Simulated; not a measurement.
# Random alloy of the diamond Si-C (dilute carbon) line, x = 0.0312 (64 atoms): support functions against a reference, part 2 of 3

Aim: test how closely localised support functions follow the reference on random alloy of the diamond Si-C (dilute carbon) line, x = 0.0312 (64 atoms), and at what cost. A setting counts as converged where the r.m.s. difference of forces stays under 1 % of the r.m.s. force.

Kohn-Sham DFT, PBE, PAW (set soft_2), plane waves.

The cell: 62 Si and 2 C. The host structure and its lattice constant were typed by rule, without a check against the phase diagram. Sampling is at Γ alone, for a cell whose shortest periodic width is 11 Å.

So far. Step 4 (Support functions medium): Forces differ from the reference by 0.084 meV/Å r.m.s., 0.014 % of their size, well within a tolerance of 1 %. It took 3.6 times the reference's time (shared host, so rough). The two runs also began from different starting densities, which bears on cycles and time. Step 5 (Support functions low): Forces differ from the reference by 0.14 meV/Å r.m.s., 0.023 % of their size, well within a tolerance of 1 %. It took 3.2 times the reference's time (shared host, so rough).

**6. Support functions high**

With localised support functions most steps grow linearly with size, though the diagonalisation grows faster unless the density matrix is cut; this run measures error and cost at this size. Besides, the program derives a nominal cutoff of 420 eV for this run, against the reference's 750.

This step: Kohn-Sham DFT, PBE, PAW (set soft_2), localised support functions (high).

input.yaml reads:

```yaml
crystal:
  lattice:
    - [10.82026, 0.0, 0.0]
    - [0.0, 10.82026, 0.0]
    - [0.0, 0.0, 10.82026]
  atoms:
    [... the 64 atom lines of step 2 ...]
kpoints:
  mp_grid: { grid: [1, 1, 1] }
hamiltonian:
  xc: pbe
scf:
  occupations: { method: fixed }
  eigensolver: { kind: { support_functions: { accuracy: high } } }
  max_iter: 150
output:
  forces: true
  eigenvalues: true
```

Started as:

```
$ dft run input.yaml --threads 4 --pin off --max-ram 8192MiB --backend cpu --events-out ev --progress --plain --runs-dir out
```

Output:

```text
[...]
Crystal: 64 atoms, lattice volume = 1266.815 Å³
Basis set: ecut = 420 eV, 24837 PW (Γ), exchange–correlation on 180×180×180 points (8 copies of the dense FFT grid, shifted against one another)
Bands: 154, of which v1, the nominal top of the filled ones, is band 128 counted from 1 (127 counted from 0)
Symmetry: 1 space group operations
k-points: 1
[...]
SCF iter   1: F=—  HF=-39901.285512 eV  |F-HF|=—  |Δ(HF+E_count)|=         —  Δρ=4.15e-2  dr2=2.32e1  ethr=1.00e-1
[...]
SCF iter  12: F=—  HF=-39908.082462 eV  |F-HF|=—  |Δ(HF+E_count)|=   2.38e-6  Δρ=6.47e-7  dr2=9.17e-9  ethr=9.14e-11  κ⁻¹=3.1e-7(r=7)
SCF iter  13: F=-39908.082464 eV  HF=-39908.082464 eV  |F-HF|=2.14e-9  |Δ(HF+E_count)|=   1.43e-6  Δρ=3.20e-7  dr2=2.99e-9  ethr=3.58e-12
SCF 1 converged in 13 iterations: F = -39908.082467 eV  dr2 = 2.99e-9
[...]
SCF converged after 13 iterations
[...]
Free energy (F): -39908.082467 eV
[...]
Internal energy: -39908.082467 eV  (E = F + TS)
E sigma→0 (E₀):  -39908.082467 eV
Fermi energy:    6.244909 eV
[...]
Σ components = -39908.082467   (vs F -39908.082467, Δ=0.00e0)
--- Forces (eV/Å), atoms counted from 1 ---
  atom   1  Si    -0.71746038     0.16851682    -0.08922226
  atom   2  Si     0.61547763    -0.24426657     0.47112871
  atom   3  Si    -0.56628060     0.41082846    -0.35796886
  atom   4  Si     0.03401451    -0.14194331     0.64070315
[...]
atom  64  Si    -0.03988091    -0.08606549    -0.00492401
  max |Σ_I F_I| component: 2.45e-5 eV/Å
--- Band table (eV) ---
[...]
```

Elapsed: 3.2 min, on 4 threads of Arm Neoverse V2, shared host; peak memory 6 GiB.

Keys that differ from the reference: basis.ecutwfc removed, support_functions.accuracy = "high" and scf.max_iter = 150.

Forces differ from the reference by 0.007 meV/Å r.m.s., 0.0011 % of their size, well within a tolerance of 1 %; the energy by -0.057 meV/atom. It took 18 times the reference's time (shared host, so rough). The two runs also began from different starting densities, which bears on cycles and time.

**7. Support functions medium, radius 3.93 Å**

The radius confines each support function; a larger one gives more freedom and more work per atom. Besides, the program derives a nominal cutoff of 420 eV for this run, against the reference's 750.

This step: Kohn-Sham DFT, PBE, PAW (set soft_2), localised support functions (medium).

input.yaml, the sections that differ from step 6:

```yaml
scf:
  occupations: { method: fixed }
  eigensolver: { kind: { support_functions: { accuracy: medium, radius: 3.93 } } }
  max_iter: 150
# crystal, kpoints, hamiltonian, output: as in step 6
```

Output:

```text
[...]
Crystal: 64 atoms, lattice volume = 1266.815 Å³
Basis set: ecut = 420 eV, 24837 PW (Γ), exchange–correlation on 150×150×150 points (8 copies of the dense FFT grid, shifted against one another)
Bands: 154, of which v1, the nominal top of the filled ones, is band 128 counted from 1 (127 counted from 0)
Symmetry: 1 space group operations
k-points: 1
[...]
SCF iter   1: F=—  HF=-39898.564267 eV  |F-HF|=—  |Δ(HF+E_count)|=         —  Δρ=4.16e-2  dr2=2.27e1  ethr=1.00e-1
[...]
SCF iter   9: F=—  HF=-39908.056048 eV  |F-HF|=—  |Δ(HF+E_count)|=   2.37e-3  Δρ=1.80e-5  dr2=4.50e-6  ethr=4.20e-8  κ⁻¹=6.2e-7(r=7)
SCF iter  10: F=-39908.057796 eV  HF=-39908.057796 eV  |F-HF|=9.03e-8  |Δ(HF+E_count)|=   1.75e-3  Δρ=8.14e-6  dr2=1.26e-6  ethr=1.76e-9
SCF 1 converged in 10 iterations: F = -39908.080391 eV  dr2 = 1.26e-6
[...]
SCF converged after 10 iterations
[...]
Free energy (F): -39908.080391 eV
[...]
Internal energy: -39908.080391 eV  (E = F + TS)
E sigma→0 (E₀):  -39908.080391 eV
Fermi energy:    6.245034 eV
[...]
Σ components = -39908.080391   (vs F -39908.080391, Δ=0.00e0)
--- Forces (eV/Å), atoms counted from 1 ---
  atom   1  Si    -0.71743146     0.16867247    -0.08947891
  atom   2  Si     0.61568995    -0.24439272     0.47122968
  atom   3  Si    -0.56607630     0.41109581    -0.35802319
  atom   4  Si     0.03365504    -0.14179106     0.64051377
[...]
atom  64  Si    -0.03978699    -0.08600050    -0.00489750
  max |Σ_I F_I| component: 1.58e-3 eV/Å
--- Band table (eV) ---
[...]
```

The job ended after 35 s (4 threads; peak memory 1.9 GiB).

Keys that differ from the reference: basis.ecutwfc removed, support_functions.accuracy = "medium", support_functions.radius = 3.93 and scf.max_iter = 150.

Forces differ from the reference by 0.19 meV/Å r.m.s., 0.031 % of their size, well within a tolerance of 1 %. It took 3.2 times the reference's time (shared host, so rough). The two runs also began from different starting densities, which bears on cycles and time.

**8. Support functions medium, radius 4.25 Å**

The radius confines each support function; a larger one gives more freedom and more work per atom. Besides, the program derives a nominal cutoff of 420 eV for this run, against the reference's 750.

input.yaml, the sections that differ from step 7:

```yaml
scf:
  occupations: { method: fixed }
  eigensolver: { kind: { support_functions: { accuracy: medium, radius: 4.25 } } }
  max_iter: 150
# crystal, kpoints, hamiltonian, output: as in step 7
```

Output:

```text
[...]
Crystal: 64 atoms, lattice volume = 1266.815 Å³
Basis set: ecut = 420 eV, 24837 PW (Γ), exchange–correlation on 150×150×150 points (8 copies of the dense FFT grid, shifted against one another)
Bands: 154, of which v1, the nominal top of the filled ones, is band 128 counted from 1 (127 counted from 0)
Symmetry: 1 space group operations
k-points: 1
[...]
SCF iter   1: F=—  HF=-39901.242084 eV  |F-HF|=—  |Δ(HF+E_count)|=         —  Δρ=4.16e-2  dr2=2.29e1  ethr=1.00e-1
[...]
SCF iter  10: F=—  HF=-39908.079245 eV  |F-HF|=—  |Δ(HF+E_count)|=   1.96e-4  Δρ=9.06e-6  dr2=1.70e-6  ethr=2.04e-9  κ⁻¹=1.6e-7(r=7)
SCF iter  11: F=-39908.079244 eV  HF=-39908.079245 eV  |F-HF|=2.55e-7  |Δ(HF+E_count)|=   1.21e-7  Δρ=3.33e-6  dr2=3.36e-7  ethr=6.63e-10
SCF 1 converged in 11 iterations: F = -39908.080393 eV  dr2 = 3.36e-7
[...]
SCF converged after 11 iterations
[...]
Free energy (F): -39908.080393 eV
[...]
Internal energy: -39908.080393 eV  (E = F + TS)
E sigma→0 (E₀):  -39908.080393 eV
Fermi energy:    6.244924 eV
[...]
Σ components = -39908.080393   (vs F -39908.080393, Δ=0.00e0)
--- Forces (eV/Å), atoms counted from 1 ---
  atom   1  Si    -0.71751001     0.16855411    -0.08921315
  atom   2  Si     0.61551703    -0.24429681     0.47116145
  atom   3  Si    -0.56632840     0.41082892    -0.35798139
  atom   4  Si     0.03409123    -0.14196656     0.64081838
[...]
atom  64  Si    -0.03991104    -0.08604272    -0.00489391
  max |Σ_I F_I| component: 6.99e-4 eV/Å
--- Band table (eV) ---
[...]
```

The job ended after 49 s (4 threads; peak memory 2.3 GiB; 3.2 min of CPU time).

Keys that differ from the reference: basis.ecutwfc removed, support_functions.accuracy = "medium", support_functions.radius = 4.25 and scf.max_iter = 150.

Forces differ from the reference by 0.071 meV/Å r.m.s., 0.011 % of their size, well within a tolerance of 1 %. It took 4.5 times the reference's time (shared host, so rough). The two runs also began from different starting densities, which bears on cycles and time.

**9. Support functions medium, radius 4.53 Å**

The radius confines each support function; a larger one gives more freedom and more work per atom. Besides, the program derives a nominal cutoff of 420 eV for this run, against the reference's 750.

input.yaml, the sections that differ from step 8:

```yaml
scf:
  occupations: { method: fixed }
  eigensolver: { kind: { support_functions: { accuracy: medium, radius: 4.53 } } }
  max_iter: 150
# crystal, kpoints, hamiltonian, output: as in step 8
```

Output:

```text
[...]
Crystal: 64 atoms, lattice volume = 1266.815 Å³
Basis set: ecut = 420 eV, 24837 PW (Γ), exchange–correlation on 150×150×150 points (8 copies of the dense FFT grid, shifted against one another)
Bands: 154, of which v1, the nominal top of the filled ones, is band 128 counted from 1 (127 counted from 0)
Symmetry: 1 space group operations
k-points: 1
[...]
SCF iter   1: F=—  HF=-39901.436364 eV  |F-HF|=—  |Δ(HF+E_count)|=         —  Δρ=4.15e-2  dr2=2.30e1  ethr=1.00e-1
[...]
SCF iter   9: F=—  HF=-39908.080200 eV  |F-HF|=—  |Δ(HF+E_count)|=   4.49e-5  Δρ=1.72e-5  dr2=5.47e-6  ethr=7.20e-8  κ⁻¹=5.1e-7(r=7)
SCF iter  10: F=-39908.080243 eV  HF=-39908.080243 eV  |F-HF|=2.04e-7  |Δ(HF+E_count)|=   4.27e-5  Δρ=7.60e-6  dr2=1.11e-6  ethr=2.14e-9
SCF 1 converged in 10 iterations: F = -39908.080393 eV  dr2 = 1.11e-6
[...]
SCF converged after 10 iterations
[...]
Free energy (F): -39908.080393 eV
[...]
Internal energy: -39908.080393 eV  (E = F + TS)
E sigma→0 (E₀):  -39908.080393 eV
Fermi energy:    6.244897 eV
[...]
Σ components = -39908.080393   (vs F -39908.080393, Δ=0.00e0)
--- Forces (eV/Å), atoms counted from 1 ---
  atom   1  Si    -0.71745638     0.16854725    -0.08925309
  atom   2  Si     0.61552323    -0.24427178     0.47116718
  atom   3  Si    -0.56630434     0.41083323    -0.35794868
  atom   4  Si     0.03403933    -0.14199925     0.64077787
[...]
atom  64  Si    -0.03988924    -0.08606462    -0.00492859
  max |Σ_I F_I| component: 3.21e-4 eV/Å
--- Band table (eV) ---
[...]
```

Elapsed: 55 s, on 4 threads; peak memory 2.5 GiB; 3.6 min of CPU time.

Keys that differ from the reference: basis.ecutwfc removed, support_functions.accuracy = "medium", support_functions.radius = 4.53 and scf.max_iter = 150.

Forces differ from the reference by 0.047 meV/Å r.m.s., 0.0075 % of their size, well within a tolerance of 1 %. It took 5.1 times the reference's time (shared host, so rough). The two runs also began from different starting densities, which bears on cycles and time.

**10. Support functions medium, radius 4.86 Å**

The radius confines each support function; a larger one gives more freedom and more work per atom. Besides, the program derives a nominal cutoff of 420 eV for this run, against the reference's 750.

input.yaml, the sections that differ from step 9:

```yaml
scf:
  occupations: { method: fixed }
  eigensolver: { kind: { support_functions: { accuracy: medium, radius: 4.86 } } }
  max_iter: 150
# crystal, kpoints, hamiltonian, output: as in step 9
```

Output:

```text
[...]
Crystal: 64 atoms, lattice volume = 1266.815 Å³
Basis set: ecut = 420 eV, 24837 PW (Γ), exchange–correlation on 150×150×150 points (8 copies of the dense FFT grid, shifted against one another)
Bands: 154, of which v1, the nominal top of the filled ones, is band 128 counted from 1 (127 counted from 0)
Symmetry: 1 space group operations
k-points: 1
[...]
SCF iter   1: F=—  HF=-39901.259609 eV  |F-HF|=—  |Δ(HF+E_count)|=         —  Δρ=4.15e-2  dr2=2.32e1  ethr=1.00e-1
[...]
SCF iter   9: F=—  HF=-39908.080376 eV  |F-HF|=—  |Δ(HF+E_count)|=   1.10e-5  Δρ=1.73e-5  dr2=5.15e-6  ethr=5.19e-8  κ⁻¹=6.9e-7(r=7)
SCF iter  10: F=-39908.080384 eV  HF=-39908.080384 eV  |F-HF|=9.04e-8  |Δ(HF+E_count)|=   8.44e-6  Δρ=7.63e-6  dr2=1.07e-6  ethr=2.01e-9
SCF 1 converged in 10 iterations: F = -39908.080393 eV  dr2 = 1.07e-6
[...]
SCF converged after 10 iterations
[...]
Free energy (F): -39908.080393 eV
[...]
Internal energy: -39908.080393 eV  (E = F + TS)
E sigma→0 (E₀):  -39908.080393 eV
Fermi energy:    6.244879 eV
[...]
Σ components = -39908.080393   (vs F -39908.080393, Δ=0.00e0)
--- Forces (eV/Å), atoms counted from 1 ---
  atom   1  Si    -0.71744151     0.16857534    -0.08926500
  atom   2  Si     0.61552605    -0.24426489     0.47115614
  atom   3  Si    -0.56630530     0.41083671    -0.35795279
  atom   4  Si     0.03403488    -0.14201274     0.64078016
[...]
atom  64  Si    -0.03989102    -0.08606778    -0.00491016
  max |Σ_I F_I| component: 2.87e-4 eV/Å
--- Band table (eV) ---
[...]
```

The job ended after 69 s (4 threads; peak memory 2.8 GiB; 4.5 min of CPU time).

Keys that differ from the reference: basis.ecutwfc removed, support_functions.accuracy = "medium", support_functions.radius = 4.86 and scf.max_iter = 150.

Forces differ from the reference by 0.048 meV/Å r.m.s., 0.0077 % of their size, well within a tolerance of 1 %. It took 6.3 times the reference's time (shared host, so rough). The two runs also began from different starting densities, which bears on cycles and time.

**11. Support functions medium, radius 5.46 Å**

The radius confines each support function; a larger one gives more freedom and more work per atom. Besides, the program derives a nominal cutoff of 420 eV for this run, against the reference's 750.

input.yaml, the sections that differ from step 10:

```yaml
scf:
  occupations: { method: fixed }
  eigensolver: { kind: { support_functions: { accuracy: medium, radius: 5.46 } } }
  max_iter: 150
# crystal, kpoints, hamiltonian, output: as in step 10
```

Output:

```text
[...]
Crystal: 64 atoms, lattice volume = 1266.815 Å³
Basis set: ecut = 420 eV, 24837 PW (Γ), exchange–correlation on 150×150×150 points (8 copies of the dense FFT grid, shifted against one another)
Bands: 154, of which v1, the nominal top of the filled ones, is band 128 counted from 1 (127 counted from 0)
Symmetry: 1 space group operations
k-points: 1
[...]
SCF iter   1: F=—  HF=-39901.210193 eV  |F-HF|=—  |Δ(HF+E_count)|=         —  Δρ=4.17e-2  dr2=2.36e1  ethr=1.00e-1
[...]
SCF iter   9: F=—  HF=-39908.080390 eV  |F-HF|=—  |Δ(HF+E_count)|=   2.05e-5  Δρ=1.81e-5  dr2=5.84e-6  ethr=2.52e-8  κ⁻¹=7.6e-7(r=7)
SCF iter  10: F=-39908.080392 eV  HF=-39908.080392 eV  |F-HF|=3.56e-7  |Δ(HF+E_count)|=   2.10e-6  Δρ=5.85e-6  dr2=5.66e-7  ethr=2.28e-9
SCF 1 converged in 10 iterations: F = -39908.080393 eV  dr2 = 5.66e-7
[...]
SCF converged after 10 iterations
[...]
Free energy (F): -39908.080393 eV
[...]
Internal energy: -39908.080393 eV  (E = F + TS)
E sigma→0 (E₀):  -39908.080393 eV
Fermi energy:    6.244855 eV
[...]
Σ components = -39908.080393   (vs F -39908.080393, Δ=0.00e0)
--- Forces (eV/Å), atoms counted from 1 ---
  atom   1  Si    -0.71747539     0.16858809    -0.08924979
  atom   2  Si     0.61552466    -0.24425799     0.47115749
  atom   3  Si    -0.56630767     0.41083044    -0.35797263
  atom   4  Si     0.03403672    -0.14202644     0.64077876
[...]
atom  64  Si    -0.03988684    -0.08606493    -0.00489753
  max |Σ_I F_I| component: 2.92e-4 eV/Å
--- Band table (eV) ---
[...]
```

Run time: 2.1 min. Hardware: 4 threads; peak memory 3.7 GiB; 8.2 min of CPU time.

Keys that differ from the reference: basis.ecutwfc removed, support_functions.accuracy = "medium", support_functions.radius = 5.46 and scf.max_iter = 150.

Forces differ from the reference by 0.054 meV/Å r.m.s., 0.0088 % of their size, well within a tolerance of 1 %. It took 11 times the reference's time (shared host, so rough). The two runs also began from different starting densities, which bears on cycles and time.

**12. Support functions medium, radius 6.07 Å**

The radius confines each support function; a larger one gives more freedom and more work per atom. Besides, the program derives a nominal cutoff of 420 eV for this run, against the reference's 750.

input.yaml, the sections that differ from step 11:

```yaml
scf:
  occupations: { method: fixed }
  eigensolver: { kind: { support_functions: { accuracy: medium, radius: 6.07 } } }
  max_iter: 150
# crystal, kpoints, hamiltonian, output: as in step 11
```

Output:

```text
[...]
Crystal: 64 atoms, lattice volume = 1266.815 Å³
Basis set: ecut = 420 eV, 24837 PW (Γ), exchange–correlation on 150×150×150 points (8 copies of the dense FFT grid, shifted against one another)
Bands: 154, of which v1, the nominal top of the filled ones, is band 128 counted from 1 (127 counted from 0)
Symmetry: 1 space group operations
k-points: 1
[...]
SCF iter   1: F=—  HF=-39901.302377 eV  |F-HF|=—  |Δ(HF+E_count)|=         —  Δρ=4.18e-2  dr2=2.38e1  ethr=1.00e-1
[...]
SCF iter   9: F=—  HF=-39908.080389 eV  |F-HF|=—  |Δ(HF+E_count)|=   5.08e-5  Δρ=1.72e-5  dr2=6.70e-6  ethr=1.92e-8  κ⁻¹=6.8e-7(r=7)
SCF iter  10: F=-39908.080392 eV  HF=-39908.080392 eV  |F-HF|=3.87e-8  |Δ(HF+E_count)|=   2.96e-6  Δρ=7.91e-6  dr2=1.14e-6  ethr=2.62e-9
SCF 1 converged in 10 iterations: F = -39908.080393 eV  dr2 = 1.14e-6
[...]
SCF converged after 10 iterations
[...]
Free energy (F): -39908.080393 eV
[...]
Internal energy: -39908.080393 eV  (E = F + TS)
E sigma→0 (E₀):  -39908.080393 eV
Fermi energy:    6.244789 eV
[...]
Σ components = -39908.080393   (vs F -39908.080393, Δ=0.00e0)
--- Forces (eV/Å), atoms counted from 1 ---
  atom   1  Si    -0.71748202     0.16861533    -0.08925124
  atom   2  Si     0.61553023    -0.24425049     0.47115329
  atom   3  Si    -0.56630075     0.41082499    -0.35799563
  atom   4  Si     0.03403435    -0.14203629     0.64078487
[...]
atom  64  Si    -0.03989197    -0.08606770    -0.00489273
  max |Σ_I F_I| component: 2.72e-4 eV/Å
--- Band table (eV) ---
[...]
```

The job ended after 3.1 min (4 threads; peak memory 4.6 GiB).

Keys that differ from the reference: basis.ecutwfc removed, support_functions.accuracy = "medium", support_functions.radius = 6.07 and scf.max_iter = 150.

Forces differ from the reference by 0.062 meV/Å r.m.s., 0.01 % of their size, well within a tolerance of 1 %. It took 17 times the reference's time (shared host, so rough). The two runs also began from different starting densities, which bears on cycles and time.

**13. Support functions medium, radius 3.44 Å**

The radius confines each support function; a larger one gives more freedom and more work per atom.

input.yaml, the sections that differ from step 12:

```yaml
scf:
  occupations: { method: fixed }
  eigensolver: { kind: { support_functions: { accuracy: medium, radius: 3.44 } } }
  max_iter: 150
# crystal, kpoints, hamiltonian, output: as in step 12
```

Output:

```text
Warning: scf.eigensolver.kind.support_functions: disabling space-group detection — the functions' gradient is summed over unrotated k-points, so no spatial operation reduces the k-mesh or symmetrises the density; time reversal is kept, so that k and −k are solved as one point where they differ and the mesh holds both, and exact exchange and, on two spinor components, a DFT+U term hold to it where the run has them: [...]
settings of this run that can trade accuracy for cost: scf.eigensolver.kind.support_functions [...]
Engine: dft, aarch64-unknown-linux-gnu
Pseudopotentials: kind: paw
Pseudopotential: Si, paw, valence charge 4, recommended cutoff 420 eV (normal), Si.paw
Pseudopotential: C, paw, valence charge 4, recommended cutoff 420 eV (normal), C.paw
[... 5 lines on functional and potentials left out ...]
Error: SCF: the radius of support functions is under 3.85 Å, the least for these sites at the functions' level (scf.eigensolver.kind.support_functions.accuracy). Use scf.eigensolver.kind: auto, or type scf.eigensolver.kind.support_functions.radius at least as long, [...]
```

Elapsed: 1.3 s, on 4 threads; peak memory 0.25 GiB.

The program refuses radii under 3.85 Å for these atoms at this level.

[end of part 2 of 3]

[Logs are printed without paths, hosts, clocks, repeated set-up lines and the standing remarks that a program may print on its own settings, such as how far it seeks lower states.]

[Hosts, paths, dates, database ids (printed as entryN), source tags and the programs' standing remarks are cut or masked in the printed files.]
